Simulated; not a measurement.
# 5-layer H-GeGe-H chair (AA) in a perpendicular field

Wanted: the out-of-plane response of the 5-layer H-GeGe-H chair (AA). A positive field points along +c.

Method: plane-wave DFT, PBE-D3(BJ), built-in PAW.

## 1. The structure

The cell holds 20 atoms: 10 H and 10 Ge. Its edges and angles: a = 3.960 Å, b = 3.960 Å, c = 87.600 Å, α = 90.0°, β = 90.0°, γ = 120.0°. Regions: layer 1: H-GeGe-H chair, 4 atoms (2 H and 2 Ge); layer 2: H-GeGe-H chair, 4 atoms (2 H and 2 Ge); layer 3: H-GeGe-H chair, 4 atoms (2 H and 2 Ge); layer 4: H-GeGe-H chair, 4 atoms (2 H and 2 Ge); layer 5: H-GeGe-H chair, 4 atoms (2 H and 2 Ge). Vacuum lies along c.

## 2. Relaxation

The starting cell is a guess, so the in-plane lattice and the atoms are relaxed first, with the slab cut off from its images along the normal.

Input file input.yaml:

```yaml
crystal:
  lattice:
    - [3.96, 0.0, 0.0]
    - [-1.98, 3.429460599, 0.0]
    - [0.0, 0.0, 87.6000000041]
  atoms:
    - { symbol: H, position: [0.6666666667, 0.3333333333, 0.3384703196] }
    - { symbol: Ge, position: [0.6666666667, 0.3333333333, 0.3557077626] }
    - { symbol: Ge, position: [0.3333333333, 0.6666666667, 0.3648401827] }
    - { symbol: H, position: [0.3333333333, 0.6666666667, 0.3820776256] }
    - { symbol: H, position: [0.6666666667, 0.3333333333, 0.4083333333] }
    - { symbol: Ge, position: [0.6666666667, 0.3333333333, 0.4255707763] }
    - { symbol: Ge, position: [0.3333333333, 0.6666666667, 0.4347031964] }
    - { symbol: H, position: [0.3333333333, 0.6666666667, 0.4519406393] }
    - { symbol: H, position: [0.6666666667, 0.3333333333, 0.478196347] }
    - { symbol: Ge, position: [0.6666666667, 0.3333333333, 0.4954337899] }
    - { symbol: Ge, position: [0.3333333333, 0.6666666667, 0.5045662101] }
    - { symbol: H, position: [0.3333333333, 0.6666666667, 0.521803653] }
    - { symbol: H, position: [0.6666666667, 0.3333333333, 0.5480593607] }
    - { symbol: Ge, position: [0.6666666667, 0.3333333333, 0.5652968036] }
    - { symbol: Ge, position: [0.3333333333, 0.6666666667, 0.5744292237] }
    - { symbol: H, position: [0.3333333333, 0.6666666667, 0.5916666667] }
    - { symbol: H, position: [0.6666666667, 0.3333333333, 0.6179223744] }
    - { symbol: Ge, position: [0.6666666667, 0.3333333333, 0.6351598173] }
    - { symbol: Ge, position: [0.3333333333, 0.6666666667, 0.6442922374] }
    - { symbol: H, position: [0.3333333333, 0.6666666667, 0.6615296804] }
  periodic: [true, true, false]
kpoints:
  mp_grid: { grid: [12, 12, 1] }
hamiltonian:
  xc: pbe
  dispersion: d3bj
scf:
  occupations: { method: fermi_dirac, width: 0.05 }
  convergence: { dr2_threshold: 1.0e-09 }
relax:
  f_tol: 0.004
  max_steps: 90
  cell: {}
output:
  write_potential: true
  write_density: true
  volumetric_format: npy
```

Launch:

```sh
$ dft run input.yaml --threads 4 --pin off --max-ram 16384MiB --backend cpu --events-out ev --progress --plain --runs-dir out
```

Numbers of over 12 decimals in the logs are rounded to 6 here.

The program printed:

```text
Warning: relax.cell: scf.convergence.dr2_threshold = 1e-9 eV is looser than the 1.3634287501e-10 eV advised for a relaxation that steers and ends on the stress (1e-10 eV for each atom of the cell: 20, times the square of relax.cell.stress_2d_tol = 0.05 N/m over 38.3 Å (the atoms' height at the walk's start and 5 Å past either face), 1.305e-2 GPa, over a crystal's default 0.05). What an SCF threshold leaves in a stress goes as its square root, and in the free energy as the threshold itself, and one threshold admits the most on a small cell: [figures from the program's tests cut] Set scf.convergence.dr2_threshold to 1.3634287501e-10 eV or tighter. [rest of the remark cut]
Engine: dft, aarch64-unknown-linux-gnu
Pseudopotentials: kind: paw
Pseudopotential: H, paw, valence charge 1, recommended cutoff 420 eV (normal), H.paw
Pseudopotential: Ge, paw, valence charge 14, recommended cutoff 420 eV (normal), Ge.paw
Functional definition: PBE
  parameter kappa = 0.804
  parameter beta = 0.066725
  exchange = pbe_x(kappa = kappa, mu = beta*pi^2/3)
  correlation = pbe_c(beta = beta)
Crystal: 20 atoms, lattice volume = 1189.666 Å³
Basis set: ecut = 420 eV, 23501 PW (Γ), exchange–correlation on 54×54×1200 points (8 copies of the dense FFT grid, shifted against one another)
Bands: 95, of which v1, the nominal top of the filled ones, is band 75 counted from 1 (74 counted from 0)
Symmetry: 12 space group operations
Space group: P-3m1 (ITA 164), of the structure as read, at distance tolerance 1.1e-4 Å
k-points: 19 of 144
Non-local potential: H, projectors of the file, l = 0: 2, l = 1: 1
Non-local potential: Ge, projectors of the file, l = 0: 2, l = 1: 2, l = 2: 3, l = 3: 1
PAW form: soft (Blöchl's): semilocal exchange-correlation on the pseudo side does not see the compensation charge
PAW one-centre angular grid: H, 110 points (default); XC on 64 Gauss nodes
PAW one-centre angular grid: Ge, 590 points (default); XC on 64 Gauss nodes
Initial density: superposition of atomic densities (neutral atoms: chi_scale 0, normalization atom), corrected by the library's trained network
Initial wavefunctions: pseudopotential atomic-orbital guess
Functional: x = pbe(κ = 0.804, μ = 0.219515), c = pbe(β = 0.066725)
SCF iter   1: F=—  HF=-43108.362359 eV  |F-HF|=—  |Δ(HF+E_count)|=         —  Δρ=7.80e-4  dr2=1.12e-2  ethr=1.77e-3  ⟨swp⟩=9.3  Hψ=8399  notcnv=0  defer=39
preconditioner: auto → Resta (q_TF=auto, 1.932 Å⁻¹)  ε∞=1.7  [insulator: Δε(μ)=1.335 eV  Ē_g=9.433 eV  σ=0.050 eV  W_gap=1.00  n_scr=154 (ndim 8)  ℏωp=7.6 eV  f_vac=0.694  D(μ)=0.00/eV (n_scr^D=0)  ε∞_Penn≈1.7  vacuum switching on, ρ_ref=6.5e-3 e/Å³]
SCF iter   2: F=—  HF=-43108.355650 eV  |F-HF|=—  |Δ(HF+E_count)|=   6.71e-3  Δρ=4.82e-4  dr2=3.49e-3  ethr=7.50e-6  ⟨swp⟩=3.0  Hψ=4027  notcnv=0  defer=214
SCF iter   3: F=—  HF=-43108.356323 eV  |F-HF|=—  |Δ(HF+E_count)|=   6.73e-4  Δρ=1.81e-4  dr2=7.89e-4  ethr=2.33e-6  ⟨swp⟩=2.5  Hψ=3021  notcnv=0  defer=214
SCF iter   4: F=—  HF=-43108.357440 eV  |F-HF|=—  |Δ(HF+E_count)|=   1.12e-3  Δρ=1.14e-4  dr2=2.18e-4  ethr=5.26e-7  ⟨swp⟩=3.7  Hψ=3327  notcnv=0  defer=214
SCF iter   5: F=—  HF=-43108.357663 eV  |F-HF|=—  |Δ(HF+E_count)|=   2.23e-4  Δρ=5.61e-5  dr2=3.07e-5  ethr=1.45e-7  ⟨swp⟩=3.2  Hψ=3156  notcnv=0  defer=214
SCF iter   6: F=—  HF=-43108.357380 eV  |F-HF|=—  |Δ(HF+E_count)|=   2.83e-4  Δρ=1.08e-5  dr2=1.29e-6  ethr=2.05e-8  ⟨swp⟩=2.1  Hψ=3043  notcnv=0  defer=214
SCF iter   7: F=—  HF=-43108.357426 eV  |F-HF|=—  |Δ(HF+E_count)|=   4.60e-5  Δρ=3.95e-6  dr2=2.30e-7  ethr=8.62e-10  ⟨swp⟩=3.0  Hψ=3424  notcnv=0  defer=232
SCF iter   8: F=—  HF=-43108.357426 eV  |F-HF|=—  |Δ(HF+E_count)|=   1.18e-7  Δρ=1.36e-6  dr2=4.85e-8  ethr=1.53e-10  ⟨swp⟩=2.5  Hψ=3050  notcnv=0  defer=232
SCF iter   9: F=—  HF=-43108.357426 eV  |F-HF|=—  |Δ(HF+E_count)|=   2.60e-9  Δρ=4.70e-7  dr2=4.50e-9  ethr=3.23e-11  ⟨swp⟩=3.6  Hψ=3137  notcnv=0  defer=232
SCF iter  10: F=-43108.357426 eV  HF=-43108.357426 eV  |F-HF|=2.22e-8  |Δ(HF+E_count)|=   5.41e-9  Δρ=1.28e-7  dr2=1.74e-10  ethr=1.00e-12  ⟨swp⟩=9.2  Hψ=10318  notcnv=0
SCF 1 converged in 10 iterations: F = -43108.357426 eV  dr2 = 1.74e-10
  greatest PAW one-centre occupation: 0.998 electrons in one spin orbital (limit 2), on the Ge atom at site 17 (counted from 0), in its partial waves of l = 2
relax step   1: F+E_penalty+E_count = -43108.35742609 eV  Δ(F+E_penalty+E_count) = +0.000e0 eV  max|allowed force component| = 7.480e-1 eV/Å  Δτ_max = 0.0000 Å  P = +5.206 N/m  Ω = 1189.666 Å³  fix = [c, alpha, beta]  reactions: c +0.000 N/m  (10 SCF iters, accepted)
Crystal: 20 atoms, lattice volume = 1235.395 Å³
Basis set: ecut = 420 eV, 24209 PW (Γ), exchange–correlation on 54×54×1200 points (8 copies of the dense FFT grid, shifted against one another)
Initial density: handed on by an earlier stage of this run
Initial wavefunctions: those handed on with the density
iter 1 solved again at ethr=2.86e-4 eV; its pass at ethr=3.10e-3 eV (dr2=4.30e-1 eV) is discarded
SCF iter   1: F=—  HF=-43108.624635 eV  |F-HF|=—  |Δ(HF+E_count)|=         —  Δρ=7.40e-3  dr2=4.47e-1  ethr=2.86e-4  ⟨swp⟩=3.6  Hψ=9223  notcnv=0  defer=2
preconditioner: auto → Resta (q_TF=auto, 1.920 Å⁻¹)  ε∞=1.6  [insulator: Δε(μ)=1.012 eV  Ē_g=9.293 eV  σ=0.050 eV  W_gap=1.00  n_scr=166 (ndim 8)  ℏωp=7.5 eV  f_vac=0.704  D(μ)=0.00/eV (n_scr^D=0)  ε∞_Penn≈1.6  vacuum switching on, ρ_ref=6.3e-3 e/Å³]
SCF iter   2: F=—  HF=-43108.573579 eV  |F-HF|=—  |Δ(HF+E_count)|=   5.11e-2  Δρ=3.17e-3  dr2=1.03e-1  ethr=2.86e-4  ⟨swp⟩=4.2  Hψ=4262  notcnv=0  defer=129
SCF iter   3: F=—  HF=-43108.564453 eV  |F-HF|=—  |Δ(HF+E_count)|=   9.13e-3  Δρ=1.80e-3  dr2=4.26e-2  ethr=6.88e-5  ⟨swp⟩=3.5  Hψ=2660  notcnv=0  defer=206
SCF iter   4: F=—  HF=-43108.559543 eV  |F-HF|=—  |Δ(HF+E_count)|=   4.91e-3  Δρ=1.64e-4  dr2=4.52e-4  ethr=2.84e-5  ⟨swp⟩=2.5  Hψ=2508  notcnv=0  defer=226
SCF iter   5: F=—  HF=-43108.559602 eV  |F-HF|=—  |Δ(HF+E_count)|=   5.86e-5  Δρ=6.51e-5  dr2=6.16e-5  ethr=3.01e-7  ⟨swp⟩=3.0  Hψ=3352  notcnv=0  defer=226
SCF iter   6: F=—  HF=-43108.559326 eV  |F-HF|=—  |Δ(HF+E_count)|=   2.76e-4  Δρ=2.29e-5  dr2=6.06e-6  ethr=4.11e-8  ⟨swp⟩=2.7  Hψ=3106  notcnv=0  defer=226
SCF iter   7: F=—  HF=-43108.559378 eV  |F-HF|=—  |Δ(HF+E_count)|=   5.18e-5  Δρ=6.97e-6  dr2=2.99e-6  ethr=4.04e-9  ⟨swp⟩=2.9  Hψ=2409  notcnv=0  defer=226
SCF iter   8: F=—  HF=-43108.559378 eV  |F-HF|=—  |Δ(HF+E_count)|=   4.60e-8  Δρ=2.74e-6  dr2=5.77e-8  ethr=1.99e-9  ⟨swp⟩=2.4  Hψ=2026  notcnv=0  defer=226
[...]
preconditioner: auto → Resta (q_TF=auto, 1.918 Å⁻¹)  ε∞=1.3  [insulator: Δε(μ)=0.854 eV  Ē_g=21.991 eV  σ=0.050 eV  W_gap=1.00  n_scr=166 (ndim 8)  ℏωp=12.9 eV  f_vac=0.725  D(μ)=0.00/eV (n_scr^D=0)  ε∞_Penn≈1.3  vacuum switching on, ρ_ref=3.5e-2 e/Å³]
SCF iter   2: F=—  HF=-43108.863552 eV  |F-HF|=—  |Δ(HF+E_count)|=   1.89e-3  Δρ=1.80e-5  dr2=1.01e-7  ethr=2.30e-10  ⟨swp⟩=4.1  Hψ=5698  notcnv=0  defer=1
SCF iter   3: F=—  HF=-43108.864424 eV  |F-HF|=—  |Δ(HF+E_count)|=   8.71e-4  Δρ=6.02e-6  dr2=2.63e-8  ethr=6.77e-11  ⟨swp⟩=3.0  Hψ=3446  notcnv=0  defer=4
SCF iter   4: F=—  HF=-43108.864665 eV  |F-HF|=—  |Δ(HF+E_count)|=   2.41e-4  Δρ=5.89e-7  dr2=1.49e-8  ethr=1.76e-11  ⟨swp⟩=4.3  Hψ=4471  notcnv=0  defer=12
iter 5 met the thresholds in force, and the SCF goes on: an eigenvalue changes by 10.39 meV, over its tolerance of 1.31 meV (output.eigenvalues, Limitations)
SCF iter   5: F=-43108.864669 eV  HF=-43108.864669 eV  |F-HF|=4.52e-7  |Δ(HF+E_count)|=   3.93e-6  Δρ=1.95e-7  dr2=9.21e-10  ethr=1.00e-12  ⟨swp⟩=18.4  Hψ=13369  notcnv=0
iter 6 met the thresholds in force, and the SCF goes on: an eigenvalue changes by 3.99 meV, over its tolerance of 1.03 meV (output.eigenvalues, Limitations)
SCF iter   6: F=-43108.864669 eV  HF=-43108.864669 eV  |F-HF|=2.80e-8  |Δ(HF+E_count)|=   4.23e-7  Δρ=3.33e-8  dr2=6.40e-11  ethr=1.00e-12  ⟨swp⟩=9.3  Hψ=10440  notcnv=0
Mixer restart at iter 6: flushing history
SCF iter   7: F=-43108.864669 eV  HF=-43108.864669 eV  |F-HF|=5.97e-10  |Δ(HF+E_count)|=   2.72e-8  Δρ=8.31e-8  dr2=7.57e-10  ethr=1.00e-12  ⟨swp⟩=7.7  Hψ=9301  notcnv=0
SCF 20 converged in 7 iterations: F = -43108.864669 eV  dr2 = 7.57e-10
relax step  20: F+E_penalty+E_count = -43108.86466905 eV  Δ(F+E_penalty+E_count) = -3.214e-5 eV  max|allowed force component| = 5.852e-4 eV/Å  Δτ_max = 0.0000 Å  P = +0.024 N/m  Ω = 1243.516 Å³  fix = [c, alpha, beta]  reactions: c +0.000 N/m  stress off target by 2.38e-2 N/m on what of the cell is left free  SCF on the basis re-selected at this cell (its energy is not comparable with the rows above)  (7 SCF iters)
basis re-selected at this cell: Δ(F+E_penalty+E_count) = -3.214e-5 eV, ΔP = +0.000 N/m vs the last step (what re-selecting the basis moved, of the pressure what is left beyond the Pulay correction that the steps carried, after the strain that the cell walked since its last selection, with what the two solves' SCF thresholds leave and, on support functions, any second-order correction that the steps lacked; it is no m [...]
WARN: The output density's exchange-correlation potential varies sharply where the density is thin. Do not read a vacuum level from v_tot or v_xc, or from such a field of the output density. On a cell that repeats whose density bears no net charge and no dipole along the vacuum's axis use v_es (v_loc + v_h of the components); under efield.dipole_correction with no amplitude use v_es + v_field, which holds any externa [...]
SCF converged after 7 iterations
an eigenvalue changed by more than its tolerance at an iteration that met the thresholds in force, so the SCF went on 2 times, its first undamped step at iteration 6: the last check found none over its tolerance
Free energy (F): -43108.864669 eV
Harris-Foulkes:  -43108.864669 eV  (|F-HF|=5.97e-10)
Internal energy: -43108.864662 eV  (E = F + TS)
E sigma→0 (E₀):  -43108.864666 eV
Entropy (-TS):   -0.000007 eV (-0.000 meV/atom)
Fermi energy:    -4.427108 eV
--- Per-component energies (eV) ---
  E_band       = -3368.716405
  E_kinetic    = 1244.027718
  E_local      = -2035245.629203  (includes V_loc(G=0)·N_el)
  E_nonlocal   = 4208.489021
  E_hartree    = 1015165.386932
  E_xc         = -840.891206
  E_vxc        = -755.830967  (∫ρ·V_xc dr)
  E_paw        = -20211.943253  (= ΣΔE_a)
  E_vpaw       = -3150.542904  (= ΣTr[D̂ρ^β])
  E_aug_tail   = -0.009693  (compensation charges beyond the density's cutoff)
  E_ewald      = 992574.191436
  E_disp       = -2.486415  (pairwise vdW)
  E_smearing   = -0.000007  (= −TS)
  E_closure    = -0.000000  (closes the sum)
  Σ components = -43108.864669   (vs F -43108.864669, Δ=0.00e0)
--- Forces (eV/Å), atoms counted from 1 ---
  atom   1  H      0.00000000     0.00000000    -0.00005997
  atom   2  Ge    -0.00000000    -0.00000000    -0.00058517
  atom   3  Ge     0.00000000     0.00000000     0.00052794
  atom   4  H     -0.00000000    -0.00000000     0.00014040
  atom   5  H      0.00000000     0.00000000    -0.00020292
  atom   6  Ge    -0.00000000    -0.00000000    -0.00050347
  atom   7  Ge    -0.00000000     0.00000000     0.00052203
  atom   8  H     -0.00000000    -0.00000000     0.00009583
  atom   9  H      0.00000000     0.00000000    -0.00012179
  atom  10  Ge    -0.00000000    -0.00000000    -0.00042409
  atom  11  Ge     0.00000000     0.00000000     0.00042409
  atom  12  H      0.00000000    -0.00000000     0.00012179
  atom  13  H      0.00000000     0.00000000    -0.00009583
  atom  14  Ge    -0.00000000    -0.00000000    -0.00052203
  atom  15  Ge     0.00000000     0.00000000     0.00050347
  atom  16  H      0.00000000    -0.00000000     0.00020292
  atom  17  H      0.00000000     0.00000000    -0.00014040
  atom  18  Ge    -0.00000000    -0.00000000    -0.00052794
  atom  19  Ge     0.00000000     0.00000000     0.00058517
  atom  20  H     -0.00000000    -0.00000000     0.00005997
  max |Σ_I F_I| component: 7.40e-17 eV/Å
--- 2D stress c σ (N/m, compression-positive) ---
        0.023757      -0.000000      -0.000000
        0.000000       0.023757      -0.000000
       -0.000000      -0.000000       0.000000
  P = ½ c Tr σ = 0.0238 N/m
--- Band table (eV; the first three rows and the last of 19) ---
  k-point 0: bands = [... 71 lower, -4.9103, -4.9103, -4.8975, -4.8975, -4.0431, -3.8847, -3.7096, -3.6485, ... 16 higher]
  k-point 1: bands = [... 71 lower, -5.1281, -5.0944, -5.0664, -5.0528, -3.1366, -3.0640, -2.9902, -2.9796, ... 16 higher]
  k-point 2: bands = [... 71 lower, -5.4903, -5.4548, -5.4252, -5.4103, -2.5995, -2.5601, -2.4991, -2.4183, ... 16 higher]
  k-point 18: bands = [... 71 lower, -7.7475, -7.7475, -7.5279, -7.5279, -1.4543, -1.3270, -1.3270, -1.1605, ... 16 higher]
  the weakly bound empty levels are not read free of the cell's end (no_gap_told)
--- Relaxed structure (18 steps of the walk, 18 accepted, 2 SCFs on fresh bases) ---
  F+E_penalty+E_count = -43108.86466905 eV   max|allowed force component| = 5.852e-4 eV/Å   (the final SCF, on the basis selected at the relaxed cell)
  cell:  # Å, volume = 1243.5161 Å³
    - [4.048632, 0, 0]
    - [-2.024316, 3.506218, 0]
    - [0, 0, 87.6000000041]
  atoms:
    - { symbol: H, position: [0.666667, 0.333333, 0.368014] }
    - { symbol: Ge, position: [0.666667, 0.333333, 0.385715] }
    - { symbol: Ge, position: [0.333333, 0.666667, 0.394101] }
    - { symbol: H, position: [0.333333, 0.666667, 0.411759] }
    - { symbol: H, position: [0.666667, 0.333333, 0.423253] }
    - { symbol: Ge, position: [0.666667, 0.333333, 0.440914] }
    - { symbol: Ge, position: [0.333333, 0.666667, 0.449236] }
    - { symbol: H, position: [0.333333, 0.666667, 0.466896] }
    - { symbol: H, position: [0.666667, 0.333333, 0.478180] }
    - { symbol: Ge, position: [0.666667, 0.333333, 0.495840] }
    - { symbol: Ge, position: [0.333333, 0.666667, 0.504160] }
    - { symbol: H, position: [0.333333, 0.666667, 0.521820] }
    - { symbol: H, position: [0.666667, 0.333333, 0.533104] }
    - { symbol: Ge, position: [0.666667, 0.333333, 0.550764] }
    - { symbol: Ge, position: [0.333333, 0.666667, 0.559086] }
    - { symbol: H, position: [0.333333, 0.666667, 0.576747] }
    - { symbol: H, position: [0.666667, 0.333333, 0.588241] }
    - { symbol: Ge, position: [0.666667, 0.333333, 0.605899] }
    - { symbol: Ge, position: [0.333333, 0.666667, 0.614285] }
    - { symbol: H, position: [0.333333, 0.666667, 0.631986] }
```

The job ended after 14 min (4 threads of Arm Neoverse V1, shared host; peak memory 3.7 GiB; 57 min of CPU time).

Step by step:

```tsv
step	energy less that of the first step (eV)	largest force component (eV/Å)	volume (Å³)
1	0.0000	0.7480	1189.67
2	-0.2020	0.2251	1235.39
3	-0.2490	0.0651	1241.17
4	-0.2760	0.0853	1240.92
5	-0.3043	0.0325	1237.32
6	-0.3263	0.0174	1236.89
7	-0.3432	0.0127	1237.97
8	-0.3605	0.0166	1239.07
9	-0.3865	0.0222	1239.27
10	-0.4136	0.0222	1239.31
11	-0.4407	0.0231	1239.30
12	-0.4638	0.0124	1239.39
13	-0.4834	0.0130	1239.36
14	-0.4945	0.0269	1241.73
15	-0.4986	0.0302	1241.58
16	-0.4988	0.0065	1243.46
17	-0.4989	0.0004	1243.18
18*	-0.5072	0.0009	1243.18
19	-0.5072	0.0006	1243.52
20*	-0.5072	0.0006	1243.52
```

Relaxation steps marked * repeat the geometry before them on a plane-wave basis chosen anew for their cell, so energy and pressure can jump there.

The run keeps the 12 symmetry operations that it works with, so distortions that break them were not tested.

```tsv
cell as run	before	after	change
a (Å)	3.960	4.049	+2.2 %
b (Å)	3.960	4.049	+2.2 %
```

The atoms that moved most (Å, along periodic axes as changes of fractional coordinates times the final cell, across vacuum about the mean position):

```tsv
atom	dx	dy	dz	length
Ge19	0.000	0.000	-2.629	2.629
Ge2	0.000	0.000	2.629	2.629
H17	0.000	0.000	-2.600	2.600
H4	0.000	0.000	2.600	2.600
H1	0.000	0.000	2.588	2.588
H20	0.000	0.000	-2.588	2.588
Ge3	0.000	0.000	2.563	2.563
Ge18	0.000	0.000	-2.563	2.563
```

The lattice constant a goes from 3.960 to 4.049 Å.

[end of part 1 of 3]

[Logs are printed without paths, hosts, clocks, repeated set-up lines and the standing remarks that a program may print on its own settings, such as how far it seeks lower states.]

[Hosts, paths, dates, database ids (printed as entryN), source tags and the programs' standing remarks are cut or masked in the printed files.]

[Maps of the electrostatic potential energy from the program leave out the sawtooth potential of an applied field or a dipole correction, so their vacuum need not be flat; planar profiles and work functions include it.]
